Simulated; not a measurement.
# Phonon-limited resistivity of CaZnNi in the AlB2 type

How good a conductor is CaZnNi in the AlB2 type when only phonons scatter, and how much computing does the answer need?

Main program and level: unnamed code; DFT PBE, scalar-relativistic, plane waves, PAW; PAW set soft_1.

Report form: the programs' logs are mostly left out.

The structure was built from a prototype and need not be the compound's stable phase.

In doubt: the program doubts the meshes or the phonons of the coupling sums (steps 7, 8), which bears on λ, Tc and transport values.

### Step 1. The structure

It takes space group P-6m2 (No. 187, hexagonal). Conventional cell: a = 4.243 Å, b = 4.243 Å, c = 4.455 Å, α = 90.00°, β = 90.00°, γ = 120.00°. Ca has 6 Zn at 3.31 Å and 6 Ni at 3.31 Å nearest. Nearest to Zn lie 3 Ni at 2.45 Å and 6 Ca at 3.31 Å. Nearest to Ni lie 3 Zn at 2.45 Å and 6 Ca at 3.31 Å. Farther neighbours are not listed.

Structure file:

```cif
data_structure
_symmetry_space_group_name_H-M 'P-6m2'
_symmetry_Int_Tables_number 187
_cell_length_a 4.2431
_cell_length_b 4.2431
_cell_length_c 4.4552
_cell_angle_alpha 90.000
_cell_angle_beta 90.000
_cell_angle_gamma 120.000
_cell_volume 69.46
loop_
_atom_site_label
_atom_site_type_symbol
_atom_site_symmetry_multiplicity
_atom_site_Wyckoff_symbol
_atom_site_fract_x
_atom_site_fract_y
_atom_site_fract_z
_atom_site_occupancy
Ca1 Ca 1 a 0.00000 0.00000 0.00000 1
Zn1 Zn 1 d 0.33333 0.66667 0.50000 1
Ni1 Ni 1 f 0.66667 0.33333 0.50000 1
```

### Step 2. Relaxation

The structure is brought to rest under this functional.

Input file input.yaml:

```yaml
crystal:
  lattice:
    - [4.24308, 0.0, 0.0]
    - [-2.12154, 3.67462, 0.0]
    - [0.0, 0.0, 4.45524]
  atoms:
    - { symbol: Ca, position: [0.0, 0.0, 0.0] }
    - { symbol: Zn, position: [0.33333333, 0.66666667, 0.5] }
    - { symbol: Ni, position: [0.66666667, 0.33333333, 0.5] }
kpoints:
  mp_grid: { grid: [9, 9, 8] }
hamiltonian:
  xc: pbe
  pseudopotentials: { kind: paw, paw: { folder: soft_1 } }
scf:
  occupations: { method: gaussian, width: 0.1 }
output:
  forces: true
  stress: true
  eigenvalues: true
relax:
  adjacent_minimum: "off"
  f_tol: 0.005
  max_steps: 80
  cell: { stress_tol: 0.05 }
```

Command:

```bash
$ dft run input.yaml --threads 4 --pin off --max-ram 12288MiB --backend cpu --events-out ev --progress --plain --runs-dir out
```

Run time: 20 s. Hardware: 4 threads of Arm Neoverse V2, shared host; peak memory 0.48 GiB; 75 s of CPU time.

This run has no spin polarisation, although Ni can carry a moment.

Step by step:

| step | energy less that of the first step (eV) | largest force component (eV/Å) | pressure (GPa) | volume (Å³) |
| --- | --- | --- | --- | --- |
| 1 | 0.0000 | 0.0000 | -5.20 | 69.46 |
| 2 | -0.1427 | 0.0000 | -2.38 | 64.11 |
| 3 | -0.1840 | 0.0000 | 0.71 | 59.87 |
| 4 | -0.1893 | 0.0000 | 0.43 | 59.86 |
| 5 | -0.1925 | 0.0000 | 0.05 | 59.75 |
| 6 | -0.1925 | 0.0000 | 0.00 | 59.87 |
| 7* | -0.1902 | 0.0000 | -0.01 | 59.87 |

Relaxation steps marked * repeat the geometry before them on a plane-wave basis chosen anew for their cell, so energy and pressure can jump there.

Forces are held to the 12 operations that the run works with; a distortion that breaks them can't arise in this run.

| cell as run | before | after | change |
| --- | --- | --- | --- |
| a (Å) | 4.243 | 4.206 | -0.9 % |
| b (Å) | 4.243 | 4.206 | -0.9 % |
| c (Å) | 4.455 | 3.908 | -12.3 % |
| volume (Å³/atom) | 23.15 | 19.96 | -13.8 % |

Final coordinates:

```
Ca Zn Ni
1.0
     4.20627    0.00000    0.00000
    -2.10313    3.64273    0.00000
     0.00000    0.00000    3.90757
Ca Zn Ni
1 1 1
Direct
  0.00000 0.00000 0.00000
  0.33333 0.66667 0.50000
  0.66667 0.33333 0.50000
```

This step gave:

* pressure: -0.01076 GPa
* volume per atom: 19.96 Å³/atom
* metallic on mesh: yes
* gap on the k-mesh: 0 eV

The largest force is now zero by symmetry and the largest stress component 0.028 GPa.

### Step 3. Relaxing cell and atoms

The relaxation is repeated from the new cell as a check.

input.yaml, the sections that differ from step 2:

```yaml
crystal:
  lattice:
    - [4.206265319, 0.0, 0.0]
    - [-2.1031326595, 3.6427326213, 0.0]
    - [0.0, 0.0, 3.9075708921]
  atoms:
    - { symbol: Ca, position: [0.0, 0.0, 0.0] }
    - { symbol: Zn, position: [0.3333333333, 0.6666666667, 0.5] }
    - { symbol: Ni, position: [0.6666666667, 0.3333333333, 0.5] }
# kpoints, hamiltonian, scf, output, relax: as in step 2
```

It took 5.3 s on 4 threads; peak memory 0.46 GiB.

Little changed from the start: no atom moved by 0.005 Å and no cell edge by 0.1 %.

The largest force is now zero by symmetry and the largest stress component 0.028 GPa.

### Step 4. Relaxing tightly for phonons

No force is left; the cell is relaxed once more with another smearing and tight thresholds.

Changes to input.yaml since step 3:

```diff
@@ -15,3 +15,3 @@
 scf:
-  occupations: { method: gaussian, width: 0.1 }
+  occupations: { method: methfessel_paxton, width: 0.2 }
 output:
@@ -22,4 +22,4 @@
   adjacent_minimum: "off"
-  f_tol: 0.005
-  max_steps: 80
-  cell: { stress_tol: 0.05 }
+  f_tol: 0.001
+  max_steps: 60
+  cell: { stress_tol: 0.01 }
```

The job ended after 8.8 s (4 threads; peak memory 0.46 GiB).

Little changed from the start: no atom moved by 0.005 Å and no cell edge by 0.1 %.

This step gave:

| Item | Value |
| --- | --- |
| pressure | 0.002150 GPa |
| volume per atom | 19.95 Å³/atom |

The largest force is now zero by symmetry and the largest stress component 0.0048 GPa, small enough for phonons.

### Step 5. Phonons: q 2×2×2, k 4×4×4

Before any scattering is computed, the phonons show whether the structure is a minimum.

Input file input.yaml:

```yaml
crystal:
  lattice:
    - [4.2052760946, 0.0, 0.0]
    - [-2.1026380473, 3.6418759279, 0.0]
    - [0.0, 0.0, 3.9082515567]
  atoms:
    - { symbol: Ca, position: [0.0, 0.0, 0.0] }
    - { symbol: Zn, position: [0.3333333333, 0.6666666667, 0.5] }
    - { symbol: Ni, position: [0.6666666667, 0.3333333333, 0.5] }
kpoints:
  mp_grid: { grid: [4, 4, 4] }
hamiltonian:
  xc: pbe
  pseudopotentials: { kind: paw, paw: { folder: soft_1 } }
scf:
  occupations: { method: methfessel_paxton, width: 0.2 }
output:
  eigenvalues: true
phonons:
  method: dfpt
  qmesh: [2, 2, 2]
  temperatures: { t_max: 1000, t_step: 50 }
  qpath:
    path:
      - [[0.0, 0.0, 0.0], [0.5, 0.0, 0.0], [0.33333333, 0.33333333, 0.0], [0.0, 0.0, 0.0], [0.0, 0.0, 0.5], [0.5, 0.0, 0.5], [0.33333333, 0.33333333, 0.5], [0.0, 0.0, 0.5]]
      - [[0.5, 0.0, 0.5], [0.5, 0.0, 0.0]]
      - [[0.33333333, 0.33333333, 0.5], [0.33333333, 0.33333333, 0.0]]
    npoints: 10
```

Wall time 28 s (4 threads); peak memory 0.55 GiB; 1.7 min of CPU time.

Numbers from this step:

```
zero point energy                                                              : 0.07568 eV/cell
share of imaginary modes in the plain interpolation between solved wavevectors : 0
highest frequency, solved or plainly interpolated                              : 224.3 cm⁻¹
Debye temperature (second moment)                                              : 271 K
```

Solved on the 2×2×2 mesh alone; all other wavevectors are interpolated. Phonon branches along the path, in cm⁻¹:

| point | branch 1 | branch 2 | branch 3 | branch 4 | branch 5 | branch 6 | branch 7 | branch 8 | branch 9 |
| --- | --- | --- | --- | --- | --- | --- | --- | --- | --- |
| Γ | 0 | 0 | 0 | 123 | 156 | 156 | 180 | 211 | 211 |
| halfway | 49 | 52 | 94 | 115 | 148 | 156 | 176 | 202 | 210 |
| M | 76 | 85 | 102 | 135 | 140 | 158 | 168 | 187 | 210 |
| halfway | 82 | 86 | 106 | 127 | 148 | 159 | 166 | 186 | 209 |
| K | 86 | 90 | 110 | 122 | 150 | 161 | 162 | 185 | 208 |
| halfway | 58 | 60 | 104 | 113 | 148 | 154 | 174 | 199 | 210 |
| Γ | 0 | 0 | 0 | 123 | 156 | 156 | 180 | 211 | 211 |
| halfway | 52 | 53 | 53 | 115 | 150 | 150 | 181 | 208 | 208 |
| A | 60 | 81 | 81 | 112 | 140 | 140 | 182 | 206 | 206 |
| halfway | 41 | 83 | 88 | 103 | 145 | 160 | 178 | 205 | 206 |
| L | 19 | 67 | 85 | 134 | 150 | 157 | 173 | 205 | 208 |
| halfway | 26 | 59 | 86 | 142 | 153 | 158 | 172 | 186 | 220 |
| H | 41 | 41 | 87 | 156 | 160 | 161 | 162 | 173 | 224 |
| halfway | 38 | 82 | 84 | 109 | 147 | 163 | 178 | 196 | 212 |
| A | 60 | 81 | 81 | 112 | 140 | 140 | 182 | 206 | 206 |
| jump to L | 19 | 67 | 85 | 134 | 150 | 157 | 173 | 205 | 208 |
| halfway | 63 | 81 | 82 | 139 | 142 | 160 | 167 | 199 | 208 |
| M | 76 | 85 | 102 | 135 | 140 | 158 | 168 | 187 | 210 |
| jump to H | 41 | 41 | 87 | 156 | 160 | 161 | 162 | 173 | 224 |
| halfway | 66 | 78 | 88 | 135 | 159 | 162 | 166 | 178 | 216 |
| K | 86 | 90 | 110 | 122 | 150 | 161 | 162 | 185 | 208 |

Lowest modes at the softest wavevector of the mesh. Modes at q = (0.500, 0.500, 0.500), with each element's share of the kinetic energy:

| mode | frequency (cm⁻¹) | Ca % | Zn % | Ni % |
| --- | --- | --- | --- | --- |
| 1 | 19.0 | 19 | 31 | 50 |
| 2 | 67.1 | 6 | 46 | 48 |
| 3 | 85.3 | 0 | 47 | 53 |
| 4 | 134.5 | 26 | 67 | 7 |
| 5 | 149.7 | 100 | 0 | 0 |
| 6 | 157.0 | 23 | 0 | 77 |

Displacements in mode 1 (19.0 cm⁻¹), the largest set to 1, in the home cell:
```
Ca1 -0.65  0.38  0.00
Zn2  0.00  0.00  0.75
Ni3  0.00  0.00 -1.00
```

Displacements in mode 3 (85.3 cm⁻¹), the largest set to 1, in the home cell:
```
Ca1  0.00  0.00  0.00
Zn2  0.52  0.90  0.00
Ni3 -0.58 -1.00  0.00
```

Among the solved wavevectors the lowest mode, translations apart, is 19 cm⁻¹, so these are real on this k mesh.

### Step 6. Resistivity: q 2×2×2, k 4×4×4, scattering 8×8×8

A first run on coarse meshes.

Changes to input.yaml since step 5:

```diff
@@ -28 +28,6 @@
     npoints: 10
+  electrical_resistivity:
+    mesh: [8, 8, 8]
+    temperatures: [20.0, 50.0, 77.0, 100.0, 150.0, 200.0, 300.0, 400.0, 600.0, 800.0]
+  superconductivity: { mesh: [8, 8, 8], eliashberg_equations: false }
+  electron_occupations: "off"
```

Elapsed: 50 s, on 4 threads; peak memory 0.72 GiB; 3 min of CPU time.

This step gave:

* resistivity at 300 K: 21.9 μΩ cm, mean of the axes
* coupling constant λ: 0.3167
* density of states at the Fermi level: 0.7952 states/eV a spin and cell
* log mean phonon energy ħω_log: 9.158 meV
* transport coupling constant λ_tr: 0.2849, 0.2849, 0.5469 (xx, yy, zz)
* Drude plasma energy: 5.305, 5.305, 3.714 eV (xx, yy, zz)
* resistivity times mean free path: 10.97, 10.97, 21.46 × 10⁻¹⁶ Ω m² (xx, yy, zz)
* second-moment phonon energy ħω₂: 12.87 meV

Phonon-limited, linearised Boltzmann equation on a 8x8x8 mesh. The resistivity by temperature; values in μΩ cm:

| temperature (K) | along x | along z |
| --- | --- | --- |
| 20 | 0.118 | 0.588 |
| 50 | 1.05 | 4.82 |
| 77 | 2.20 | 9.16 |
| 100 | 3.21 | 12.8 |
| 150 | 5.36 | 20.6 |
| 200 | 7.41 | 28.2 |
| 300 | 11.3 | 43 |
| 400 | 15.2 | 57.6 |
| 600 | 22.6 | 86.3 |
| 800 | 29.8 | 115 |

Some states were left unconverged by the eigensolver. By its own test the run is not converged in the mesh. λ = 0.317 and 21.9 μΩ cm at 300 K. The run's own test puts 45 % between its two finest meshes on the component of the resistivity at 300 K that moves most, so it is not converged. By the run's own test λ moves by 15 % between its two finest scattering meshes.

### Step 7. Resistivity: q 3×3×2, k 6×6×6, scattering 12×12×8

The next rung changes the q mesh, which sets the reach of the force constants and couplings; the k mesh of the density and its response; the scattering mesh, which samples the Fermi surface; the phonon self-energy between the q points, now taken in.

Changes to input.yaml since step 6:

```diff
@@ -10,3 +10,3 @@
 kpoints:
-  mp_grid: { grid: [4, 4, 4] }
+  mp_grid: { grid: [6, 6, 6] }
 hamiltonian:
@@ -20,3 +20,3 @@
   method: dfpt
-  qmesh: [2, 2, 2]
+  qmesh: [3, 3, 2]
   temperatures: { t_max: 1000, t_step: 50 }
@@ -29,5 +29,4 @@
   electrical_resistivity:
-    mesh: [8, 8, 8]
+    mesh: [12, 12, 8]
     temperatures: [20.0, 50.0, 77.0, 100.0, 150.0, 200.0, 300.0, 400.0, 600.0, 800.0]
-  superconductivity: { mesh: [8, 8, 8], eliashberg_equations: false }
-  electron_occupations: "off"
+  superconductivity: { mesh: [12, 12, 8] }
```

Wall time 7.1 min (4 threads); peak memory 5.3 GiB; 28 min of CPU time.

This step gave:

```yaml
zero_point_energy: 0.07528 eV/cell
share_of_imaginary_modes_in_the_plain_interpolation_between_solved_wavevectors: 0.0028
highest_frequency_solved_or_plainly_interpolated: 216 cm⁻¹
resistivity_at_300_k: 15.99 μΩ cm, mean of the axes
coupling_constant_lambda: 0.2869
density_of_states_at_the_fermi_level: 0.759 states/eV a spin and cell
log_mean_phonon_energy_omega_log: 9.494 meV
transport_coupling_constant_lambda_tr: 0.2427, 0.2427, 0.4494 (xx, yy, zz)
drude_plasma_energy: 5.873, 5.873, 3.985 eV (xx, yy, zz)
resistivity_times_mean_free_path: 9.732, 9.732, 19.56 × 10⁻¹⁶ Ω m² (xx, yy, zz)
second_moment_phonon_energy_omega: 13.23 meV
```

The Eliashberg function α²F has structure finer than the step of the table below, so its rows give means over 1 meV, whole bins alone (the curve runs from 0.107 to 27.2 meV). Peaks (meV: height): α²F 9.9: 0.192, 18.7: 0.112, 19.5: 0.144, 20.2: 0.0909, 21.9: 0.0964, 25.9: 0.190, 26.8: 0.240; α²F tr 9.9: 0.191, 18.7: 0.136, 19.5: 0.117, 20.4: 0.106, 21.9: 0.106, 25.9: 0.118, 26.8: 0.289.

Table of Eliashberg function α²F by phonon energy; means over each step:

| phonon energy (meV) | α²F | α²F tr |
| --- | --- | --- |
| 1 | 2.2e-5 | 0 |
| 2 | 0.00120 | 8.6e-4 |
| 3 | 0.0138 | 0.0128 |
| 4 | 0.0375 | 0.0424 |
| 5 | 0.0663 | 0.0841 |
| 6 | 0.0728 | 0.0948 |
| 7 | 0.0654 | 0.0763 |
| 8 | 0.0710 | 0.0778 |
| 9 | 0.0966 | 0.100 |
| 10 | 0.163 | 0.163 |
| 11 | 0.0974 | 0.0993 |
| 12 | 0.0674 | 0.0667 |
| 13 | 0.0638 | 0.0686 |
| 14 | 0.0416 | 0.0467 |
| 15 | 0.0287 | 0.0313 |
| 16 | 0.0405 | 0.0452 |
| 17 | 0.0228 | 0.0263 |
| 18 | 0.0339 | 0.0394 |
| 19 | 0.0715 | 0.0767 |
| 20 | 0.0811 | 0.0821 |
| 21 | 0.0762 | 0.0890 |
| 22 | 0.0713 | 0.0735 |
| 23 | 0.0120 | 0.00645 |
| 24 | 0.0284 | 0.0244 |
| 25 | 0.0757 | 0.0707 |
| 26 | 0.137 | 0.101 |

The run reports squared frequencies that differ by up to 50 % between the solve mesh and the fine mesh. The program warns of modes at or below zero frequency in the interpolation and leaves them out of its thermodynamic sums. Some states were left unconverged by the eigensolver. By its own test the run is not converged in the mesh. λ = 0.287 and 16.0 μΩ cm at 300 K, against 0.317 and 21.9 in the run with q 2×2×2, k 4×4×4, scattering 8×8×8 (-9.4 % and -27.0 %). The run's own test puts 20 % between its two finest meshes on the component of the resistivity at 300 K that moves most.

### Step 8. Resistivity: scattering mesh 18×18×12

The next rung changes the scattering mesh, which samples the Fermi surface.

Changes to input.yaml since step 7:

```diff
@@ -29,4 +29,4 @@
   electrical_resistivity:
-    mesh: [12, 12, 8]
+    mesh: [18, 18, 12]
     temperatures: [20.0, 50.0, 77.0, 100.0, 150.0, 200.0, 300.0, 400.0, 600.0, 800.0]
-  superconductivity: { mesh: [12, 12, 8] }
+  superconductivity: { mesh: [18, 18, 12] }
```

It took 8 min on 4 threads; peak memory 4.5 GiB.

Numbers from this step:

- resistivity at 300 K: 15.86 μΩ cm, mean of the axes
- coupling constant λ: 0.2868
- density of states at the Fermi level: 0.764 states/eV a spin and cell
- log mean phonon energy ħω_log: 9.516 meV
- transport coupling constant λ_tr: 0.2436, 0.2436, 0.4286 (xx, yy, zz)
- Drude plasma energy: 5.792, 5.792, 3.969 eV (xx, yy, zz)
- resistivity times mean free path: 9.897, 9.897, 18.94 × 10⁻¹⁶ Ω m² (xx, yy, zz)

Resistivity, by row:

| T (K) | ρ_xx (μΩ cm) | ρ_yy | ρ_zz | ρ by Ziman's lowest order, mean | ρ by relaxation times, mean | within 2 % of the coarser mesh |
| --- | --- | --- | --- | --- | --- | --- |
| 20 | 0.07563 | 0.07563 | 0.3508 | 0.2824 | 0.1789 | no |
| 50 | 0.7257 | 0.7257 | 3.262 | 1.826 | 1.476 | no |
| 77 | 1.562 | 1.562 | 6.38 | 3.46 | 2.961 | no |
| 100 | 2.313 | 2.313 | 9.004 | 4.865 | 4.254 | no |
| 150 | 3.92 | 3.92 | 14.54 | 7.866 | 7.007 | no |
| 200 | 5.476 | 5.476 | 19.93 | 10.81 | 9.684 | no |
| 300 | 8.512 | 8.512 | 30.55 | 16.62 | 14.94 | no |
| 400 | 11.51 | 11.51 | 41.13 | 22.43 | 20.14 | no |
| 600 | 17.45 | 17.45 | 62.32 | 34.18 | 30.52 | no |
| 800 | 23.37 | 23.37 | 83.6 | 46.21 | 40.88 | no |

The run reports squared frequencies that differ by up to 50 % between the solve mesh and the fine mesh. The program warns of modes at or below zero frequency in the interpolation and leaves them out of its thermodynamic sums. Some states were left unconverged by the eigensolver. By its own test the run is not converged in the mesh. λ = 0.287 and 15.9 μΩ cm at 300 K, against 0.287 and 16.0 in the run with q 3×3×2, k 6×6×6, scattering 12×12×8 (-0.0 % and -0.8 %).

(Part 1 of 2 ends here.)

[Logs are printed without paths, hosts, clocks, repeated set-up lines and the standing remarks that a program may print on its own settings, such as how far it seeks lower states.]

[Hosts, paths, dates, database ids (printed as entryN), source tags and the programs' standing remarks are cut or masked in the printed files.]
